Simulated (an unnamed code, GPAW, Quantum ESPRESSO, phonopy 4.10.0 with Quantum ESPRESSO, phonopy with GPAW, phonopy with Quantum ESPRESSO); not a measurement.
**K3SI (Pm-3m): converging finite-displacement phonons**

Wanted: convergence of finite-displacement phonons of K3SI (Pm-3m).

Method: DFT LDA, plane waves, GBRV ultrasoft pseudopotentials (first level), in Quantum ESPRESSO 7.5.

The structure was built from a prototype and need not be the compound's stable phase.

**1. The starting structure**

Symmetry: Pm-3m, No. 221, cubic system. Conventional cell: a = 6.118 Å, b = 6.118 Å, c = 6.118 Å, α = 90.00°, β = 90.00°, γ = 90.00°. Nearest to I lie 12 K at 4.33 Å. Nearest to S lie 6 K at 3.06 Å. K has 2 S at 3.06 Å and 8 K at 4.33 Å and 4 I at 4.33 Å nearest. Farther neighbours and most contacts between anions are not listed.

**2. A first look**

A cheap run with smearing and empty bands tells whether the crystal has a gap, which sets the smearing width and the k meshes later on.

This step: DFT PBEsol, scalar-relativistic, plane waves, PAW; PAW set soft_1 (unnamed code).

The input, input.yaml:

```yaml
crystal:
  lattice:
    - [6.118, 0.0, 0.0]
    - [0.0, 6.118, 0.0]
    - [0.0, 0.0, 6.118]
  atoms:
    - { symbol: I, position: [0.0, 0.0, 0.0] }
    - { symbol: S, position: [0.5, 0.5, 0.5] }
    - { symbol: K, position: [0.5, 0.5, 0.0] }
    - { symbol: K, position: [0.5, 0.0, 0.5] }
    - { symbol: K, position: [0.0, 0.5, 0.5] }
kpoints:
  mp_grid: { grid: [4, 4, 4] }
hamiltonian:
  xc: pbesol
  pseudopotentials: { kind: paw, paw: { folder: soft_1 }, xc_functional: pbe }
scf:
  occupations: { method: gaussian, width: 0.1 }
output:
  forces: true
  stress: true
  eigenvalues: true
```

Command:

```sh
$ dft run input.yaml --threads 4 --pin off --max-ram 9216MiB --backend cpu --events-out ev --progress --plain --runs-dir out
```

Numbers of over 12 decimals in the logs are rounded to 6 here.

Log:

```text
Engine: dft, aarch64-unknown-linux-gnu
Pseudopotentials: kind: paw
Pseudopotential: I, paw, valence charge 17, recommended cutoff 420 eV (normal), soft_1/I.paw
Pseudopotential: S, paw, valence charge 6, recommended cutoff 420 eV (normal), soft_1/S.paw
Pseudopotential: K, paw, valence charge 9, recommended cutoff 420 eV (normal), soft_1/K.paw
Functional definition: PBEsol
  exchange = pbesol_x
  correlation = pbesol_c
Crystal: 5 atoms, lattice volume = 228.996 Å³
Basis set: ecut = 420 eV, 4457 PW (Γ), exchange–correlation on 90×90×90 points (8 copies of the dense FFT grid, shifted against one another)
Bands: 30, of which v1, the nominal top of the filled ones, is band 25 counted from 1 (24 counted from 0)
Symmetry: 48 space group operations
Space group: Pm-3m (ITA 221), of the structure as read, at distance tolerance 6.1e-5 Å
k-points: 10 of 64
[...]
Σ components = -12871.093658   (vs F -12871.093658, Δ=0.00e0)
--- Forces (eV/Å), atoms counted from 1 ---
  atom   1  I     -0.00000000     0.00000000     0.00000000
  atom   2  S      0.00000000    -0.00000000    -0.00000000
  atom   3  K      0.00000000    -0.00000000    -0.00000000
  atom   4  K      0.00000000    -0.00000000     0.00000000
  atom   5  K      0.00000000     0.00000000     0.00000000
  max |Σ_I F_I| component: 3.29e-29 eV/Å
--- Stress (GPa, compression-positive) ---
       -1.009765       0.000000       0.000000
        0.000000      -1.009765       0.000000
        0.000000       0.000000      -1.009765
  P = ⅓ Tr σ = -1.0098 GPa (-10.098 kbar)
--- Band table (eV; the first three rows and the last of 10) ---
  k-point 0: bands = [... 21 lower, 0.3274, 2.0339, 2.0339, 2.0339, 3.6994, 5.5419, 5.5419, 6.6297]
  k-point 1: bands = [... 21 lower, 0.3298, 1.6638, 1.9865, 1.9865, 4.2574, 5.8030, 5.8313, 6.8132]
  k-point 2: bands = [... 21 lower, 0.3323, 1.3635, 1.9408, 1.9408, 5.0380, 5.7189, 6.1943, 7.1413]
  k-point 9: bands = [... 21 lower, 0.1929, 1.2953, 1.2953, 1.2953, 6.2634, 6.2634, 6.2634, 6.7263]
[key lines of the parts left out:]
SCF converged after 10 iterations
Free energy (F): -12871.093658 eV
Fermi energy:    2.869931 eV
```

Wall time 2.7 s (4 threads of Arm Neoverse N1, shared host); peak memory 0.52 GiB.

Worked out from the results:

| Item | Value |
| --- | --- |
| pressure | -1.010 GPa |
| gap on the k-mesh | 1.665 eV |
| volume per atom | 45.80 Å³ |

A gap of 1.7 eV opens on this mesh, so the crystal is taken as an insulator; the start stands at -1.0 GPa.

**3. The level's own cell, Quantum ESPRESSO LDA**

A level has its own equilibrium cell, which is sought here; levels that aren't relaxed below take the first one's cell. Plane waves with GBRV ultrasoft potentials: the basis doesn't move with the atoms and converges with the cutoff.

This step: DFT LDA, plane waves, GBRV ultrasoft pseudopotentials (Quantum ESPRESSO 7.5).

The input, relax.py:

```python
import os
import numpy as np
from ase.io import read, write
from ase.calculators.espresso import Espresso, EspressoProfile
from ase.constraints import FixSymmetry
from ase.optimize import BFGS
from ase.filters import FrechetCellFilter

def calculator(label):
    return Espresso(profile=EspressoProfile(command='mpirun -n 4 pw.x -nk 4', pseudo_dir=os.path.abspath('pseudo')), directory=label,
                    pseudopotentials={'I': 'I.upf', 'S': 'S.upf', 'K': 'K.upf'}, kpts=(4, 4, 4),
                    input_data=dict(ecutwfc=54.0, ecutrho=324.0, occupations='smearing', smearing='gaussian', degauss=0.002, conv_thr=1e-10,
                                    mixing_beta=0.7, electron_maxstep=200, tprnfor=True, tstress=True, disk_io='none'))

atoms = read('POSCAR')
atoms.set_constraint(FixSymmetry(atoms, symprec=1e-3))
atoms.calc = calculator('relax')
opt = BFGS(FrechetCellFilter(atoms), trajectory='relax.traj')
if not opt.run(fmax=0.002, steps=80):
    raise RuntimeError('relaxation not converged')
print('cell', atoms.cell.cellpar().round(4), 'volume per atom', round(atoms.get_volume() / len(atoms), 4))
```

The input, POSCAR:

```
I  S  K 
 1.0000000000000000
     6.1180000000000003    0.0000000000000000    0.0000000000000000
     0.0000000000000000    6.1180000000000003    0.0000000000000000
     0.0000000000000000    0.0000000000000000    6.1180000000000003
 I   S   K  
   1   1   3
Direct
  0.0000000000000000  0.0000000000000000  0.0000000000000000
  0.4999999999999999  0.4999999999999999  0.4999999999999999
  0.4999999999999999  0.4999999999999999  0.0000000000000000
  0.4999999999999999  0.0000000000000000  0.4999999999999999
  0.0000000000000000  0.4999999999999999  0.4999999999999999
```

Command:

```sh
$ python relax.py
```

Log:

```text
[clock times left out]
Step          Energy          fmax
BFGS:    0    -3538.700793        0.513232
BFGS:    1    -3538.711813        0.501810
BFGS:    2    -3538.905152        0.132784
BFGS:    3    -3538.915221        0.031189
BFGS:    4    -3538.916118        0.001470
cell [ 5.8015  5.8015  5.8015 90.     90.     90.    ] volume per atom 39.0523
```

Step by step:

```
step  energy less that of the first step (eV)  volume (Å³)
   1                                   0.0000       229.00
   2                                  -0.0110       227.99
   3                                  -0.2044       202.21
   4                                  -0.2144       193.66
   5                                  -0.2153       195.26
```

```
conventional cell, symmetrised  before  after   change
                         a (Å)   6.118  5.801   -5.2 %
                         b (Å)   6.118  5.801   -5.2 %
                         c (Å)   6.118  5.801   -5.2 %
              volume (Å³/atom)   45.80  39.05  -14.7 %
```

The relaxed structure:

```
I S K
1.0
     5.80148    0.00000    0.00000
     0.00000    5.80148    0.00000
     0.00000    0.00000    5.80148
I S K
1 1 3
Direct
  0.00000 0.00000 0.00000
  0.50000 0.50000 0.50000
  0.50000 0.50000 0.00000
  0.50000 0.00000 0.50000
  0.00000 0.50000 0.50000
```

Numbers from this step:

* volume per atom: 39.05 Å³

The cutoff is raised for this step, since the stress converges more slowly than the forces and a low one would shrink the cell.

**4. Forces on displaced atoms, Quantum ESPRESSO LDA (own cell)**

At the zone centre all cells move alike, so single atoms of the unit cell are moved, by 0.02 Å along the few directions that symmetry leaves unlike. A plane-wave run of another program serves as the yardstick of the series.

The input, forces.py:

```python
import os
import numpy as np
from ase.io import read, write
from ase.calculators.espresso import Espresso, EspressoProfile
from glob import glob

def calculator(label):
    return Espresso(profile=EspressoProfile(command='mpirun -n 4 pw.x -nk 4', pseudo_dir=os.path.abspath('pseudo')), directory=label,
                    pseudopotentials={'I': 'I.upf', 'S': 'S.upf', 'K': 'K.upf'}, kpts=(4, 4, 4),
                    input_data=dict(ecutwfc=40.0, ecutrho=240.0, occupations='smearing', smearing='gaussian', degauss=0.002, conv_thr=1e-10,
                                    mixing_beta=0.7, electron_maxstep=200, tprnfor=True, tstress=False, disk_io='none'))

forces = []
for name in sorted(glob('POSCAR-*')):
    atoms = read(name, format='vasp')
    atoms.calc = calculator(name.replace('POSCAR', 'disp'))
    forces.append(atoms.get_forces())
    print(name, 'energy', round(atoms.get_potential_energy(), 6), 'eV  largest force', round(float(abs(forces[-1]).max()), 5), 'eV/A', flush=True)
np.save('forces.npy', np.array(forces))
```

The input, POSCAR:

```
I  S  K 
 1.0000000000000000
     5.8014826999999967    0.0000000000000000    0.0000000000000000
     0.0000000000000000    5.8014826999999967    0.0000000000000000
     0.0000000000000000    0.0000000000000000    5.8014826999999967
 I   S   K  
   1   1   3
Direct
  0.0000000000000000  0.0000000000000000  0.0000000000000000
  0.5000000000000000  0.5000000000000000  0.5000000000000000
  0.5000000000000000  0.5000000000000000  0.0000000000000000
  0.5000000000000000  0.0000000000000000  0.5000000000000000
  0.0000000000000000  0.5000000000000000  0.5000000000000000
```

The input, displace.py:

```python
import phonopy
from phonopy.interface.calculator import read_crystal_structure, write_supercells_with_displacements

cell, info = read_crystal_structure('POSCAR', interface_mode='vasp')
ph = phonopy.Phonopy(cell, supercell_matrix=[1, 1, 1], primitive_matrix='P')
ph.generate_displacements(distance=0.02)
write_supercells_with_displacements('vasp', ph.supercell, ph.supercells_with_displacements)
ph.save('phonopy_disp.yaml')
print(len(ph.supercells_with_displacements), 'displaced supercells of', len(ph.supercell), 'atoms')
```

Command:

```sh
$ python displace.py
$ python forces.py
```

Log:

```text
POSCAR-001 energy -3538.820362 eV  largest force 0.00612 eV/A
POSCAR-002 energy -3538.819581 eV  largest force 0.08461 eV/A
POSCAR-003 energy -3538.819878 eV  largest force 0.07302 eV/A
```

The largest force components lie between 0.0061 and 0.085 eV/Å. The forces are taken at 40 Ry, well under the cutoff of the relaxation, so they carry a larger basis error.

**5. From forces to phonons, Quantum ESPRESSO LDA (own cell)**

Forces over shifts give the constants, symmetry fills in the rest, and the drift of the forces is removed so that the acoustic modes vanish at Γ.

The input, phonons.py:

```python
import numpy as np
import phonopy

ph = phonopy.load('phonopy_disp.yaml', produce_fc=False, is_nac=False)
f = np.load('forces.npy')
ph.forces = f - f.mean(axis=1, keepdims=True)
ph.produce_force_constants()
ph.symmetrize_force_constants()
ph.run_qpoints([[0, 0, 0]])
print('THz', np.round(ph.qpoints.frequencies[0], 3))
ph.set_irreps([0, 0, 0], degeneracy_tolerance=0.05)
ph.show_irreps()
```

Command:

```sh
$ python phonons.py
```

Log:

```text
THz [-1.018 -1.018 -1.018 -0.864 -0.864 -0.864 -0.    -0.    -0.     2.383
  2.383  2.383  7.781  7.781  7.781]

-------------------------------
  Irreducible representations
-------------------------------
q-point: [0. 0. 0.]
Point group: m-3m
Point group at q-point: m-3m

Original rotation matrices:

     1         2         3         4         5         6
 --------  --------  --------  --------  --------  --------
  1  0  0  -1  0  0   0 -1  0   0  1  0  -1  0  0   1  0  0
  0  1  0   0 -1  0   1  0  0  -1  0  0   0 -1  0   0  1  0
  0  0  1   0  0 -1   0  0  1   0  0 -1   0  0  1   0  0 -1

     7         8         9        10        11        12
 --------  --------  --------  --------  --------  --------
  0  1  0   0 -1  0   1  0  0  -1  0  0   0 -1  0   0  1  0
 -1  0  0   1  0  0   0 -1  0   0  1  0  -1  0  0   1  0  0
  0  0  1   0  0 -1   0  0 -1   0  0  1   0  0 -1   0  0  1

    13        14        15        16        17        18
 --------  --------  --------  --------  --------  --------
 -1  0  0   1  0  0   0  1  0   0 -1  0   0  0  1   0  0 -1
  0  1  0   0 -1  0   1  0  0  -1  0  0   1  0  0  -1  0  0
  0  0 -1   0  0  1   0  0 -1   0  0  1   0  1  0   0 -1  0

    19        20        21        22        23        24
 --------  --------  --------  --------  --------  --------
  0  0  1   0  0 -1   0  0  1   0  0 -1   0  0  1   0  0 -1
  0 -1  0   0  1  0  -1  0  0   1  0  0   0  1  0   0 -1  0
  1  0  0  -1  0  0   0 -1  0   0  1  0  -1  0  0   1  0  0

    25        26        27        28        29        30
 --------  --------  --------  --------  --------  --------
  0  0 -1   0  0  1   0  0 -1   0  0  1   0  0 -1   0  0  1
  1  0  0  -1  0  0   0 -1  0   0  1  0  -1  0  0   1  0  0
  0 -1  0   0  1  0  -1  0  0   1  0  0   0  1  0   0 -1  0

    31        32        33        34        35        36
 --------  --------  --------  --------  --------  --------
  0  0 -1   0  0  1   0  1  0   0 -1  0   1  0  0  -1  0  0
[...]
37        38        39        40        41        42
 --------  --------  --------  --------  --------  --------
[...]
43        44        45        46        47        48
 --------  --------  --------  --------  --------  --------
[...]
Transformation matrix:

 1.000  0.000  0.000
 0.000  1.000  0.000
 0.000  0.000  1.000

Rotation matrices after transformation matrix:

     E         i        C4        S4       C4^2       sgh
 --------  --------  --------  --------  --------  --------
[...]
C4        S4       C4^2       sgh       C2        sgd
 --------  --------  --------  --------  --------  --------
[...]
C4^2       sgh       C2        sgd       C3        S6
 --------  --------  --------  --------  --------  --------
[...]
C2        sgd       C3        S6        C4        S4
 --------  --------  --------  --------  --------  --------
[...]
C3        S6        C2        sgd       C3        S6
 --------  --------  --------  --------  --------  --------
[...]
C4        S4        C3        S6        C4        S4
 --------  --------  --------  --------  --------  --------
[...]
0  1  0   0 -1  0   0  0  1   0  0 -1   0  0  1   0  0 -1
  1  0  0  -1  0  0   1  0  0  -1  0  0   0 -1  0   0  1  0

    C3        S6        C2        sgd       C3        S6
 --------  --------  --------  --------  --------  --------
  0 -1  0   0  1  0  -1  0  0   1  0  0   0 -1  0   0  1  0
  0  0  1   0  0 -1   0  0  1   0  0 -1   0  0 -1   0  0  1
 -1  0  0   1  0  0   0  1  0   0 -1  0   1  0  0  -1  0  0

    C2        sgd       C3        S6        C4        S4
 --------  --------  --------  --------  --------  --------
 -1  0  0   1  0  0   0  1  0   0 -1  0   1  0  0  -1  0  0
  0  0 -1   0  0  1   0  0 -1   0  0  1   0  0 -1   0  0  1
  0 -1  0   0  1  0  -1  0  0   1  0  0   0  1  0   0 -1  0

Character table:

  1 (  -1.018): T1u
    ( 3,   0.0) ( 3, 180.0) ( 1,   0.0) ( 1, 180.0) ( 1, 180.0) ( 1,   0.0)
    ( 1,   0.0) ( 1, 180.0) ( 1, 180.0) ( 1,   0.0) ( 1, 180.0) ( 1,   0.0)
    ( 1, 180.0) ( 1,   0.0) ( 1, 180.0) ( 1,   0.0) ( 0,   0.0) ( 0,   0.0)
    ( 1, 180.0) ( 1,   0.0) ( 0,   0.0) ( 0,   0.0) ( 1,   0.0) ( 1, 180.0)
    ( 0,   0.0) ( 0,   0.0) ( 1, 180.0) ( 1,   0.0) ( 0,   0.0) ( 0,   0.0)
    ( 1,   0.0) ( 1, 180.0) ( 0,   0.0) ( 0,   0.0) ( 1,   0.0) ( 1, 180.0)
    ( 0,   0.0) ( 0,   0.0) ( 1, 180.0) ( 1,   0.0) ( 0,   0.0) ( 0,   0.0)
    ( 1, 180.0) ( 1,   0.0) ( 0,   0.0) ( 0,   0.0) ( 1,   0.0) ( 1, 180.0)

  4 (  -0.864): T2u
    ( 3,   0.0) ( 3, 180.0) ( 1, 180.0) ( 1,   0.0) ( 1, 180.0) ( 1,   0.0)
    ( 1, 180.0) ( 1,   0.0) ( 1, 180.0) ( 1,   0.0) ( 1,   0.0) ( 1, 180.0)
    ( 1, 180.0) ( 1,   0.0) ( 1,   0.0) ( 1, 180.0) ( 0,   0.0) ( 0,   0.0)
    ( 1,   0.0) ( 1, 180.0) ( 0,   0.0) ( 0,   0.0) ( 1, 180.0) ( 1,   0.0)
    ( 0,   0.0) ( 0,   0.0) ( 1,   0.0) ( 1, 180.0) ( 0,   0.0) ( 0,   0.0)
    ( 1, 180.0) ( 1,   0.0) ( 0,   0.0) ( 0,   0.0) ( 1, 180.0) ( 1,   0.0)
    ( 0,   0.0) ( 0,   0.0) ( 1,   0.0) ( 1, 180.0) ( 0,   0.0) ( 0,   0.0)
    ( 1,   0.0) ( 1, 180.0) ( 0,   0.0) ( 0,   0.0) ( 1, 180.0) ( 1,   0.0)

  7 (  -0.000): T1u
[...]
10 (   2.383): T1u
[...]
13 (   7.781): T1u
    ( 3,   0.0) ( 3, 180.0) ( 1,   0.0) ( 1, 180.0) ( 1, 180.0) ( 1,   0.0)
    ( 1,   0.0) ( 1, 180.0) ( 1, 180.0) ( 1,   0.0) ( 1, 180.0) ( 1,   0.0)
    ( 1, 180.0) ( 1,   0.0) ( 1, 180.0) ( 1,   0.0) ( 0,   0.0) ( 0,   0.0)
    ( 1, 180.0) ( 1,   0.0) ( 0,   0.0) ( 0,   0.0) ( 1,   0.0) ( 1, 180.0)
    ( 0,   0.0) ( 0,   0.0) ( 1, 180.0) ( 1,   0.0) ( 0,   0.0) ( 0,   0.0)
    ( 1,   0.0) ( 1, 180.0) ( 0,   0.0) ( 0,   0.0) ( 1,   0.0) ( 1, 180.0)
    ( 0,   0.0) ( 0,   0.0) ( 1, 180.0) ( 1,   0.0) ( 0,   0.0) ( 0,   0.0)
    ( 1, 180.0) ( 1,   0.0) ( 0,   0.0) ( 0,   0.0) ( 1,   0.0) ( 1, 180.0)
```

Numbers from this step:

| Item | Value |
| --- | --- |
| highest optical zone-centre mode (no LO-TO term) | 259.6 cm⁻¹ |
| lowest optical zone-centre mode | -33.96 cm⁻¹ |

No LO-TO term; unit eigenvectors of the mass-weighted matrix. Modes at Γ, with each element's share of the kinetic energy (negative means imaginary):

```
mode  frequency (cm⁻¹)  symmetry  I %  S %  K %
   1             -34.0       T1u   45    0   54
   2             -34.0       T1u   45    0   55
   3             -34.0       T1u   45    0   54
   4             -28.8       T2u    0    0  100
   5             -28.8       T2u    0    0  100
   6             -28.8       T2u    0    0  100
   7               0.0       T1u   46   12   42
   8               0.0       T1u   46   12   42
   9               0.0       T1u   46   12   42
  10              79.5       T1u    9   38   53
  11              79.5       T1u    9   38   53
  12              79.5       T1u    9   38   53
  13             259.6       T1u    0   50   50
  14             259.6       T1u    0   50   50
  15             259.6       T1u    0   50   50
```

Displacements in mode 2 (-34.0 cm⁻¹), the largest set to 1:
```
I1  -0.02  0.21  0.72
S2   0.00 -0.04 -0.14
K3   0.03 -0.29 -0.24
K4   0.03 -0.07 -1.00
K5   0.01 -0.29 -1.00
```

Displacements in mode 15 (259.6 cm⁻¹), the largest set to 1:
```
I1   0.00  0.00  0.00
S2   0.00 -0.21 -1.00
K3   0.00 -0.01  0.91
K4   0.00  0.19 -0.05
K5   0.00 -0.01 -0.05
```

The lowest optical mode at Γ is imaginary, 34i cm⁻¹.

**6. Displaced cells, k mesh 5×5×5**

Forces are sums over the zone, so the k mesh is scanned at a fixed cell. Plane waves don't move with the atoms and converge with the cutoff; the PAW setups add fixed atomic parts.

This step: DFT LDA, scalar-relativistic, plane waves, GPAW PAW setups (GPAW 26.7.0).

The input, forces.py:

```python
import os
import numpy as np
from ase.io import read, write
from gpaw import GPAW, PW, FermiDirac
from glob import glob
from ase.parallel import parprint, world

def calculator(label):
    return GPAW(mode=PW(600), xc='LDA', kpts={'size': (5, 5, 5), 'gamma': True}, occupations=FermiDirac(0.01),
                convergence={'forces': 1e-4, 'density': 1e-7}, maxiter=200, txt=label + '.txt')

forces = []
for name in sorted(glob('POSCAR-*')):
    atoms = read(name, format='vasp')
    atoms.calc = calculator(name.replace('POSCAR', 'disp'))
    forces.append(atoms.get_forces())
    parprint(name, 'energy', round(atoms.get_potential_energy(), 6), 'eV  largest force', round(float(abs(forces[-1]).max()), 5), 'eV/A', flush=True)
if world.rank == 0:
    np.save('forces.npy', np.array(forces))
```

POSCAR is that of step 4.

displace.py is that of step 4.

Command:

```sh
$ python displace.py
$ mpirun -n 4 gpaw python forces.py
```

Log:

```text
POSCAR-001 energy -16.665911 eV  largest force 0.00616 eV/A
POSCAR-002 energy -16.665069 eV  largest force 0.08468 eV/A
POSCAR-003 energy -16.6654 eV  largest force 0.07285 eV/A
```

Hardware: 4 MPI ranks.

The largest force components lie between 0.0062 and 0.085 eV/Å.

[end of part 1 of 3]

[Host names and launcher messages were left out of these logs when they were recorded.]

[Logs are printed without paths, hosts, clocks, repeated set-up lines and the standing remarks that a program may print on its own settings, such as how far it seeks lower states.]

[Hosts, paths, dates, database ids (printed as entryN), source tags and the programs' standing remarks are cut or masked in the printed files.]
